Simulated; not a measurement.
# IrCl3 bilayer, AB: dipole of the cell against applied field, fitted and tested on a withheld row

System: IrCl3 bilayer, AB, 12 Cl and 4 Ir in the cell. Cell as run: a = 5.988, b = 5.988, c = 25.955 Å, angles 90.0, 90.0, 120.0°, 16 atoms. From the study “IrCl3 bilayer (AB) in a perpendicular field”.

Method: plane-wave DFT, PBEsol-D3(BJ), built-in PAW; response to a field along the normal, atoms held. The program's warnings: xc potential rough in thin density. Semilocal functionals give gaps that are too small, and excitons are not included. Spin-orbit coupling is left out, which matters for the bands of elements this heavy.

Results; the value marked ? is withheld:

```tsv
applied field (V/Å)	dipole of the cell (e·Å)
-0.25	-0.3518
-0.03	-0.0422
0	0.0000
0.03	0.0422
0.15	?
0.25	0.3518
```

Choose a law, fit it, and give the withheld dipole of the cell (applied field = 0.15 V/Å).

**Law.** In a weak field the induced dipole is proportional to the field, so the points should lie on a straight line whose intercept is the permanent dipole. In symbols, p = c0 + c1 F, with dipole of the cell in e·Å.

**Fit.** Least squares on 5 rows: the means are 0 for F and 0 for the value; the sums about the means are Sxx = 0.1268 and Sxy = 0.178432. So c1 = Sxy/Sxx = 1.40719 and c0 = 0 − c1 × 0 = 0.

```tsv
applied field (V/Å)	computed	fit	computed − fit
-0.25	-0.3518	-0.35180	0.00000
-0.03	-0.0422	-0.04222	0.00002
0	0.0000	0.00000	0.00000
0.03	0.0422	0.04222	-0.00002
0.25	0.3518	0.35180	0.00000
```

The slope, 1.41 e Å²/V, is the response of the cell; times 14.40 eV Å it is a polarisability volume α of 20.3 Å³. Over the cell's area of 31.05 Å², 4πα/A = 8.2 Å, which in a slab model is d (1 − 1/ε).

**Prediction.** At applied field = 0.15 V/Å the law predicts 0.21108 e·Å. The computed value is 0.2110 e·Å, 0.00008 below the prediction (under 0.1 % of it). The row lies between fitted rows, so this is an interpolation. The miss is 7.8 times the rms residual of the fit, 0.00001.

Measured cost of this study's runs, whether or not they are used above (PBEsol-D3(BJ), IrCl3, 16 atoms, k-mesh 12×12×1, cutoff 420 eV), all on 4 threads of Arm Neoverse V1, shared host:

| run | runs | wall time |
| --- | --- | --- |
| SCF, bands and DOS | 2 | 3 to 3.5 min each |
| SCF and bands | 4 | 2.7 to 2.9 min each |

[Logs are printed without paths, hosts, clocks, repeated set-up lines and the standing remarks that a program may print on its own settings, such as how far it seeks lower states.]

[Hosts, paths, dates, database ids (printed as entryN), source tags and the programs' standing remarks are cut or masked in the printed files.]

[Maps of the electrostatic potential energy from the program leave out the sawtooth potential of an applied field or a dipole correction, so their vacuum need not be flat; planar profiles and work functions include it.]
